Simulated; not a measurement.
# CO on V(110): change of the work function, part 2 of 6

Aim: the work function of V(110) at several coverages of CO (hollow site), and the dipole that each adsorbate carries.

Plane-wave DFT, PBE, built-in PAW (the session's first sound run).

So far, work function, upper face (eV): step 2 (the clean slab) 4.70.

## (3) Adsorbate added, k-mesh 4×4×1, coverage 0.111 ML

System of this step: V36CO (CO/V(110)). The cell holds 38 atoms: 36 V, 1 C and 1 O. Its edges and angles: a = 7.846 Å, b = 7.846 Å, c = 27.134 Å, α = 90.0°, β = 90.0°, γ = 70.5°. Vacuum lies along c.

The clean slab as it ended is repeated in the plane and the adsorbate is set on one face; the cell's size fixes the coverage, and the k-mesh shrinks with it to keep the sampling density about even. Adsorbate and upper layers relax, since the dipole depends on the height.

The input, input.yaml:

```yaml
crystal:
  lattice:
    - [6.4063874376, -4.53, 0.0]
    - [6.4063874376, 4.53, 0.0]
    - [0.0, 0.0, 27.1338176466]
  atoms:
    - { symbol: V, position: [0.0, 0.0, 0.3316894112] }
    - { symbol: V, position: [0.1666666667, 0.1666666667, 0.4103905548] }
    - { symbol: V, position: [0.0, 0.0, 0.4875844012] }
    - { symbol: V, position: [0.1666666667, 0.1666666667, 0.5603005753] }
    - { symbol: V, position: [0.0, 0.3333333333, 0.3316894112] }
    - { symbol: V, position: [0.1666666667, 0.5, 0.4103905548] }
    - { symbol: V, position: [0.0, 0.3333333333, 0.4875844012] }
    - { symbol: V, position: [0.1666666667, 0.5, 0.5603005753] }
    - { symbol: V, position: [0.0, 0.6666666667, 0.3316894112] }
    - { symbol: V, position: [0.1666666667, 0.8333333333, 0.4103905548] }
    - { symbol: V, position: [0.0, 0.6666666667, 0.4875844012] }
    - { symbol: V, position: [0.1666666667, 0.8333333333, 0.5603005753] }
    - { symbol: V, position: [0.3333333333, 0.0, 0.3316894112] }
    - { symbol: V, position: [0.5, 0.1666666667, 0.4103905548] }
    - { symbol: V, position: [0.3333333333, 0.0, 0.4875844012] }
    - { symbol: V, position: [0.5, 0.1666666667, 0.5603005753] }
    - { symbol: V, position: [0.3333333333, 0.3333333333, 0.3316894112] }
    - { symbol: V, position: [0.5, 0.5, 0.4103905548] }
    - { symbol: V, position: [0.3333333333, 0.3333333333, 0.4875844012] }
    - { symbol: V, position: [0.5, 0.5, 0.5603005753] }
    - { symbol: V, position: [0.3333333333, 0.6666666667, 0.3316894112] }
    - { symbol: V, position: [0.5, 0.8333333333, 0.4103905548] }
    - { symbol: V, position: [0.3333333333, 0.6666666667, 0.4875844012] }
    - { symbol: V, position: [0.5, 0.8333333333, 0.5603005753] }
    - { symbol: V, position: [0.6666666667, 0.0, 0.3316894112] }
    - { symbol: V, position: [0.8333333333, 0.1666666667, 0.4103905548] }
    - { symbol: V, position: [0.6666666667, 0.0, 0.4875844012] }
    - { symbol: V, position: [0.8333333333, 0.1666666667, 0.5603005753] }
    - { symbol: V, position: [0.6666666667, 0.3333333333, 0.3316894112] }
    - { symbol: V, position: [0.8333333333, 0.5, 0.4103905548] }
    - { symbol: V, position: [0.6666666667, 0.3333333333, 0.4875844012] }
    - { symbol: V, position: [0.8333333333, 0.5, 0.5603005753] }
    - { symbol: V, position: [0.6666666667, 0.6666666667, 0.3316894112] }
    - { symbol: V, position: [0.8333333333, 0.8333333333, 0.4103905548] }
    - { symbol: V, position: [0.6666666667, 0.6666666667, 0.4875844012] }
    - { symbol: V, position: [0.8333333333, 0.8333333333, 0.5603005753] }
    - { symbol: C, position: [0.28, 0.28, 0.6255595091] }
    - { symbol: O, position: [0.28, 0.28, 0.6683105888] }
kpoints:
  mp_grid: { grid: [4, 4, 1] }
hamiltonian:
  xc: pbe
scf:
  occupations: { method: fermi_dirac, width: 0.1 }
  convergence: { dr2_threshold: 1.0e-08 }
efield:
  axis: 3
  dipole_correction: true
  ramp_position: 0.97
  ramp_width: 0.06
relax:
  f_tol: 0.02
  max_steps: 60
  constraints:
    - { sites: [0, 1, 4, 5, 8, 9, 12, 13, 16, 17, 20, 21, 24, 25, 28, 29, 32, 33] }
output:
  bader: true
  write_potential: true
  write_density: true
  volumetric_format: npy
```

The run is started by

```sh
> dft run input.yaml --threads 8 --pin off --max-ram 12288MiB --backend cpu --events-out ev --progress --plain --runs-dir out
```

Numbers of over 12 decimals in the logs are rounded to 6 here.

What it wrote:

```text
[...]
Crystal: 38 atoms, lattice volume = 1574.898 Å³
Basis set: ecut = 420 eV, 30673 PW (Γ), exchange–correlation on 108×108×384 points (8 copies of the dense FFT grid, shifted against one another)
Bands: 287, of which v1, the nominal top of the filled ones, is band 239 counted from 1 (238 counted from 0)
Symmetry: 2 space group operations
[...]
k-points: 7 of 16 (time reversal used)
[...]
SCF iter   1: F=—  HF=-105648.369528 eV  |F-HF|=—  |Δ(HF+E_count)|=         —  Δρ=1.06e-2  dr2=2.22e1  ethr=1.77e-3  p=-0.080 e·Å  D=-9.23e-3 V/Å  ΔV_dip=0.25 eV  dr2_dipole=6.92e0  V_vac-E_F(+/−)=5.10/4.85 eV  ⟨swp⟩=12.3  Hψ=9731  notcnv=0
[...]
SCF iter  11: F=-105648.090219 eV  HF=-105648.090219 eV  |F-HF|=4.23e-8  |Δ(HF+E_count)|=   9.02e-8  Δρ=5.34e-7  dr2=8.57e-9  ethr=2.09e-12  p=-0.060 e·Å  D=-6.86e-3 V/Å  ΔV_dip=0.19 eV  dr2_dipole=1.38e-13  V_vac-E_F(+/−)=4.98/4.79 eV  ⟨swp⟩=10.6  Hψ=13271  notcnv=0
SCF 1 converged in 11 iterations: F = -105648.090219 eV  dr2 = 8.57e-9
[...]
relax step   1: F+E_penalty+E_count = -105648.09021928 eV  Δ(F+E_penalty+E_count) = +0.000e0 eV  max|allowed force component| = 2.539e0 eV/Å  Δτ_max = 0.0000 Å  (11 SCF iters, accepted)
[...]
SCF iter  11: F=-105648.341427 eV  HF=-105648.341427 eV  |F-HF|=8.69e-9  |Δ(HF+E_count)|=   3.66e-8  Δρ=2.03e-7  dr2=1.12e-9  ethr=2.09e-12  p=-0.096 e·Å  D=-1.11e-2 V/Å  ΔV_dip=0.30 eV  dr2_dipole=5.65e-11  V_vac-E_F(+/−)=5.09/4.79 eV  ⟨swp⟩=9.7  Hψ=11563  notcnv=0
SCF 2 converged in 11 iterations: F = -105648.341427 eV  dr2 = 1.12e-9
[...]
relax step   2: F+E_penalty+E_count = -105648.34142670 eV  Δ(F+E_penalty+E_count) = -2.512e-1 eV  max|allowed force component| = 7.027e-1 eV/Å  Δτ_max = 0.1913 Å  (11 SCF iters, accepted)
SCF iter   1: F=—  HF=-105648.492075 eV  |F-HF|=—  |Δ(HF+E_count)|=         —  Δρ=5.93e-3  dr2=8.36e-1  ethr=3.04e-3  p=-0.096 e·Å  D=-1.11e-2 V/Å  ΔV_dip=0.30 eV  dr2_dipole=1.09e-1  V_vac-E_F(+/−)=5.10/4.79 eV  ⟨swp⟩=3.1  Hψ=4251  notcnv=0
[...]
SCF iter  10: F=-105648.395104 eV  HF=-105648.395104 eV  |F-HF|=3.00e-8  |Δ(HF+E_count)|=   1.05e-7  Δρ=4.89e-7  dr2=4.94e-9  ethr=2.09e-12  p=-0.105 e·Å  D=-1.21e-2 V/Å  ΔV_dip=0.33 eV  dr2_dipole=4.13e-11  V_vac-E_F(+/−)=5.12/4.79 eV  ⟨swp⟩=10.6  Hψ=13364  notcnv=0
SCF 3 converged in 10 iterations: F = -105648.395104 eV  dr2 = 4.94e-9
[...]
relax step   3: F+E_penalty+E_count = -105648.39510367 eV  Δ(F+E_penalty+E_count) = -5.368e-2 eV  max|allowed force component| = 2.532e-1 eV/Å  Δτ_max = 0.1692 Å  (10 SCF iters, accepted)
[... from here on, the SCF cycles and remarks between the steps are left out ...]
relax step   4: F+E_penalty+E_count = -105648.41022760 eV  Δ(F+E_penalty+E_count) = -1.512e-2 eV  max|allowed force component| = 3.579e-1 eV/Å  Δτ_max = 0.0478 Å  (9 SCF iters, accepted)
relax step   5: F+E_penalty+E_count = -105648.44453469 eV  Δ(F+E_penalty+E_count) = -3.431e-2 eV  max|allowed force component| = 2.943e-1 eV/Å  Δτ_max = 0.1888 Å  (10 SCF iters, accepted)
relax step   6: F+E_penalty+E_count = -105648.36640354 eV  Δ(F+E_penalty+E_count) = +7.813e-2 eV  max|allowed force component| = 6.093e-1 eV/Å  Δτ_max = 0.1270 Å  (11 SCF iters, rejected (line search))
relax step   7: F+E_penalty+E_count = -105648.46048166 eV  Δ(F+E_penalty+E_count) = -1.595e-2 eV  max|allowed force component| = 1.202e-1 eV/Å  Δτ_max = 0.0613 Å  (11 SCF iters, accepted)
relax step   8: F+E_penalty+E_count = -105648.46544997 eV  Δ(F+E_penalty+E_count) = -4.968e-3 eV  max|allowed force component| = 6.205e-2 eV/Å  Δτ_max = 0.0801 Å  (9 SCF iters, accepted)
relax step   9: F+E_penalty+E_count = -105648.47072915 eV  Δ(F+E_penalty+E_count) = -5.279e-3 eV  max|allowed force component| = 4.914e-1 eV/Å  Δτ_max = 0.1434 Å  (9 SCF iters, accepted)
relax step  10: F+E_penalty+E_count = -105648.48155843 eV  Δ(F+E_penalty+E_count) = -1.083e-2 eV  max|allowed force component| = 4.895e-1 eV/Å  Δτ_max = 0.1477 Å  (9 SCF iters, accepted)
relax step  11: F+E_penalty+E_count = -105648.49943211 eV  Δ(F+E_penalty+E_count) = -1.787e-2 eV  max|allowed force component| = 4.391e-1 eV/Å  Δτ_max = 0.1167 Å  (9 SCF iters, accepted)
relax step  12: F+E_penalty+E_count = -105648.53815197 eV  Δ(F+E_penalty+E_count) = -3.872e-2 eV  max|allowed force component| = 5.145e-1 eV/Å  Δτ_max = 0.1555 Å  (9 SCF iters, accepted)
relax step  13: F+E_penalty+E_count = -105648.62281524 eV  Δ(F+E_penalty+E_count) = -8.466e-2 eV  max|allowed force component| = 6.590e-1 eV/Å  Δτ_max = 0.1913 Å  (9 SCF iters, accepted)
relax step  14: F+E_penalty+E_count = -105648.75830729 eV  Δ(F+E_penalty+E_count) = -1.355e-1 eV  max|allowed force component| = 7.560e-1 eV/Å  Δτ_max = 0.1935 Å  (9 SCF iters, accepted)
relax step  15: F+E_penalty+E_count = -105648.91892358 eV  Δ(F+E_penalty+E_count) = -1.606e-1 eV  max|allowed force component| = 8.252e-1 eV/Å  Δτ_max = 0.1935 Å  (9 SCF iters, accepted)
relax step  16: F+E_penalty+E_count = -105649.14507863 eV  Δ(F+E_penalty+E_count) = -2.262e-1 eV  max|allowed force component| = 7.121e-1 eV/Å  Δτ_max = 0.1951 Å  (10 SCF iters, accepted)
relax step  17: F+E_penalty+E_count = -105649.22999027 eV  Δ(F+E_penalty+E_count) = -8.491e-2 eV  max|allowed force component| = 3.365e-1 eV/Å  Δτ_max = 0.1948 Å  (10 SCF iters, accepted)
relax step  18: F+E_penalty+E_count = -105649.22118658 eV  Δ(F+E_penalty+E_count) = +8.804e-3 eV  max|allowed force component| = 2.922e-1 eV/Å  Δτ_max = 0.1179 Å  (11 SCF iters, rejected (line search))
relax step  19: F+E_penalty+E_count = -105649.22549625 eV  Δ(F+E_penalty+E_count) = +4.494e-3 eV  max|allowed force component| = 9.822e-1 eV/Å  Δτ_max = 0.0361 Å  (10 SCF iters, rejected (line search))
relax step  20: F+E_penalty+E_count = -105649.23921076 eV  Δ(F+E_penalty+E_count) = -9.220e-3 eV  max|allowed force component| = 1.756e-1 eV/Å  Δτ_max = 0.0176 Å  (9 SCF iters, accepted)
relax step  21: F+E_penalty+E_count = -105649.24365556 eV  Δ(F+E_penalty+E_count) = -4.445e-3 eV  max|allowed force component| = 1.097e-1 eV/Å  Δτ_max = 0.0332 Å  (9 SCF iters, accepted)
relax step  22: F+E_penalty+E_count = -105649.24479847 eV  Δ(F+E_penalty+E_count) = -1.143e-3 eV  max|allowed force component| = 2.047e-2 eV/Å  Δτ_max = 0.0136 Å  (8 SCF iters, accepted)
SCF iter   1: F=—  HF=-105649.246181 eV  |F-HF|=—  |Δ(HF+E_count)|=         —  Δρ=2.60e-4  dr2=2.41e-3  ethr=4.13e-6  p=0.024 e·Å  D=2.76e-3 V/Å  ΔV_dip=-0.07 eV  dr2_dipole=3.21e-5  V_vac-E_F(+/−)=4.71/4.79 eV  ⟨swp⟩=2.0  Hψ=3124  notcnv=0
[...]
SCF iter   7: F=-105649.244945 eV  HF=-105649.244945 eV  |F-HF|=2.61e-8  |Δ(HF+E_count)|=   1.01e-7  Δρ=3.89e-7  dr2=3.21e-9  ethr=2.09e-12  p=0.024 e·Å  D=2.71e-3 V/Å  ΔV_dip=-0.07 eV  dr2_dipole=2.23e-12  V_vac-E_F(+/−)=4.71/4.79 eV  ⟨swp⟩=9.9  Hψ=12975  notcnv=0
SCF 23 converged in 7 iterations: F = -105649.244945 eV  dr2 = 3.21e-9
relax step  23: F+E_penalty+E_count = -105649.24494510 eV  Δ(F+E_penalty+E_count) = -1.466e-4 eV  max|allowed force component| = 9.629e-3 eV/Å  Δτ_max = 0.0038 Å  (7 SCF iters, accepted)
NSCF: frozen V_eff on 7 k-points
[...]
SCF converged after 7 iterations
Free energy (F): -105649.244945 eV
[...]
Internal energy: -105647.267389 eV  (E = F + TS)
E sigma→0 (E₀):  -105648.256167 eV
Entropy (-TS):   -1.977556 eV (-52.041 meV/atom)
Fermi energy:    2.097177 eV
Dipole field:    D = 0.002712 V/Å  (p = 0.023603 e·Å, saw-weighted, corrected)
Work function:   Φ+ = 4.7127 eV   Φ− = 4.7863 eV
[...]
--- Forces (eV/Å), atoms counted from 1 ---
  atom   1  V      0.02511301     0.00000000     0.53879905
  atom   2  V      0.01710639    -0.00000000    -0.49366903
  atom   3  V      0.00111758     0.00000000    -0.00059491
  atom   4  V      0.00962867     0.00000000     0.00435944
  atom   5  V     -0.01420732    -0.01425108     0.54556493
  atom   6  V     -0.01533575    -0.01512410    -0.51100567
  atom   7  V      0.00044083     0.00037572    -0.00204514
  atom   8  V     -0.00536184     0.00006041     0.00005575
  atom   9  V      0.00350119     0.00808371     0.54696681
  atom  10  V      0.00308756    -0.03838273    -0.55075172
  atom  11  V     -0.00121683    -0.00122979     0.00170980
  atom  12  V      0.00113895    -0.00154923     0.00045826
  atom  13  V     -0.01420732     0.01425108     0.54556493
  atom  14  V     -0.01533575     0.01512410    -0.51100567
  atom  15  V      0.00044083    -0.00037572    -0.00204514
  atom  16  V     -0.00536184    -0.00006041     0.00005575
  atom  17  V     -0.00177629    -0.00000000     0.53509453
  atom  18  V     -0.00188519     0.00000000    -0.55018959
  atom  19  V      0.00270190    -0.00000000     0.00334926
  atom  20  V     -0.00420486     0.00000000     0.00020656
  atom  21  V     -0.00344225     0.00121324     0.55789252
  atom  22  V      0.02259327     0.01754676    -0.54278379
  atom  23  V     -0.00017203    -0.00007434     0.00076993
  atom  24  V      0.00371329     0.00137050    -0.00043904
  atom  25  V      0.00350119    -0.00808371     0.54696681
  atom  26  V      0.00308756     0.03838273    -0.55075172
  atom  27  V     -0.00121683     0.00122979     0.00170980
  atom  28  V      0.00113895     0.00154923     0.00045826
  atom  29  V     -0.00344225    -0.00121324     0.55789252
  atom  30  V      0.02259327    -0.01754676    -0.54278379
  atom  31  V     -0.00017203     0.00007434     0.00076993
  atom  32  V      0.00371329    -0.00137050    -0.00043904
  atom  33  V     -0.01638389    -0.00000000     0.54728030
  atom  34  V     -0.01431368    -0.00000000    -0.66888509
  atom  35  V      0.00016547    -0.00000000    -0.00118055
  atom  36  V     -0.00098810    -0.00000000    -0.00064436
  atom  37  C      0.00159424    -0.00000000    -0.00473929
  atom  38  O     -0.00733872    -0.00000000    -0.00193941
  max |Σ_I F_I| component: 3.21e-5 eV/Å
--- Band table (eV; the first three rows and the last of 7) ---
  k-point 0: bands = [... 235 lower, 2.0698, 2.0958, 2.1247, 2.1262, 2.1398, 2.1747, 2.2824, 2.3168, ... 44 higher]
  k-point 1: bands = [... 235 lower, 1.9076, 2.0200, 2.0746, 2.1466, 2.1587, 2.2228, 2.2406, 2.2690, ... 44 higher]
  k-point 2: bands = [... 235 lower, 1.9386, 1.9569, 2.0289, 2.0668, 2.0833, 2.0986, 2.1032, 2.1855, ... 44 higher]
  k-point 6: bands = [... 235 lower, 1.9285, 1.9530, 2.0129, 2.0182, 2.0292, 2.0696, 2.1026, 2.1159, ... 44 higher]
--- Relaxed structure (23 steps of the walk, 20 accepted, 0 SCFs on fresh bases) ---
  F+E_penalty+E_count = -105649.24494510 eV   max|allowed force component| = 9.629e-3 eV/Å
  atoms:
    - { symbol: V, position: [0.0, 0.0, 0.331689] }
    - { symbol: V, position: [0.1666666667, 0.1666666667, 0.410391] }
    - { symbol: V, position: [0.000135118, 0.000135118, 0.487973] }
    - { symbol: V, position: [0.159993, 0.159993, 0.565323] }
    - { symbol: V, position: [-2.7755575615628914e-17, 0.333333, 0.331689] }
    - { symbol: V, position: [0.166667, 0.5, 0.410391] }
    - { symbol: V, position: [-0.000837825, 0.333802, 0.487899] }
    - { symbol: V, position: [0.166417, 0.500795, 0.562048] }
    - { symbol: V, position: [-5.551115123125783e-17, 0.666667, 0.331689] }
    - { symbol: V, position: [0.166667, 0.833333, 0.410391] }
    - { symbol: V, position: [-0.00173865, 0.667905, 0.486682] }
    - { symbol: V, position: [0.165276, 0.831591, 0.559787] }
    - { symbol: V, position: [0.333333, -2.7755575615628914e-17, 0.331689] }
    - { symbol: V, position: [0.5, 0.166667, 0.410391] }
    - { symbol: V, position: [0.333802, -0.000837825, 0.487899] }
    - { symbol: V, position: [0.500795, 0.166417, 0.562048] }
    - { symbol: V, position: [0.333333, 0.333333, 0.331689] }
    - { symbol: V, position: [0.500000, 0.500000, 0.410391] }
    - { symbol: V, position: [0.333238, 0.333238, 0.487333] }
    - { symbol: V, position: [0.504326, 0.504326, 0.562973] }
    - { symbol: V, position: [0.333333, 0.666667, 0.331689] }
    - { symbol: V, position: [0.500000, 0.833333, 0.410391] }
    - { symbol: V, position: [0.334517, 0.666384, 0.487957] }
    - { symbol: V, position: [0.500371, 0.833592, 0.560075] }
    - { symbol: V, position: [0.666667, -5.551115123125783e-17, 0.331689] }
    - { symbol: V, position: [0.833333, 0.166667, 0.410391] }
    - { symbol: V, position: [0.667905, -0.00173865, 0.486682] }
    - { symbol: V, position: [0.831591, 0.165276, 0.559787] }
    - { symbol: V, position: [0.666667, 0.333333, 0.331689] }
    - { symbol: V, position: [0.833333, 0.500000, 0.410391] }
    - { symbol: V, position: [0.666384, 0.334517, 0.487957] }
    - { symbol: V, position: [0.833592, 0.500371, 0.560075] }
    - { symbol: V, position: [0.666667, 0.666667, 0.331689] }
    - { symbol: V, position: [0.833333, 0.833333, 0.410391] }
    - { symbol: V, position: [0.666102, 0.666102, 0.487524] }
    - { symbol: V, position: [0.833020, 0.833020, 0.559825] }
    - { symbol: C, position: [0.278922, 0.278922, 0.607004] }
    - { symbol: O, position: [0.382108, 0.382108, 0.614022] }
--- Bader charges: 38 sites ---
  site symbol  charge [e]  shift [e]
     0      V     -0.0952     0.0000
     1      V      0.0916     0.0002
     2      V      0.0719     0.0005
     3      V      0.3918     0.0013
     4      V     -0.0950     0.0000
     5      V      0.0889     0.0001
     6      V      0.0955     0.0003
     7      V      0.2925     0.0001
     8      V     -0.0925     0.0000
     9      V      0.0915     0.0002
    10      V      0.0918     0.0003
    11      V     -0.1377     0.0004
    12      V     -0.0950     0.0000
    13      V      0.0889     0.0001
    14      V      0.0955     0.0003
    15      V      0.2925     0.0001
    16      V     -0.0926     0.0000
    17      V      0.0917     0.0003
    18      V      0.0968     0.0001
    19      V      0.1805     0.0003
    20      V     -0.0951     0.0000
    21      V      0.0894     0.0001
    22      V      0.1135     0.0002
    23      V     -0.0780     0.0001
    24      V     -0.0925     0.0000
    25      V      0.0916     0.0002
    26      V      0.0919     0.0003
    27      V     -0.1376     0.0004
    28      V     -0.0951     0.0000
    29      V      0.0894     0.0001
    30      V      0.1134     0.0002
    31      V     -0.0780     0.0001
    32      V     -0.0938     0.0000
    33      V      0.0698     0.0000
    34      V      0.1054     0.0005
    35      V     -0.0788     0.0002
    36      C     -0.2911     0.0043
    37      O     -1.1776     0.0054
  estimated error of the sums over rays = 8.2e-4 e
```

Elapsed: 29 min, on 8 threads of Intel Xeon Platinum 8259CL at 2.50GHz (Skylake/Cascade Lake), shared host; peak memory 8.6 GiB; 3.7 h of CPU time.

[end of part 2 of 6]

[Logs are printed without paths, hosts, clocks, repeated set-up lines and the standing remarks that a program may print on its own settings, such as how far it seeks lower states.]

[Hosts, paths, dates, database ids (printed as entryN), source tags and the programs' standing remarks are cut or masked in the printed files.]

[Maps of the electrostatic potential energy from the program leave out the sawtooth potential of an applied field or a dipole correction, so their vacuum need not be flat; planar profiles and work functions include it.]
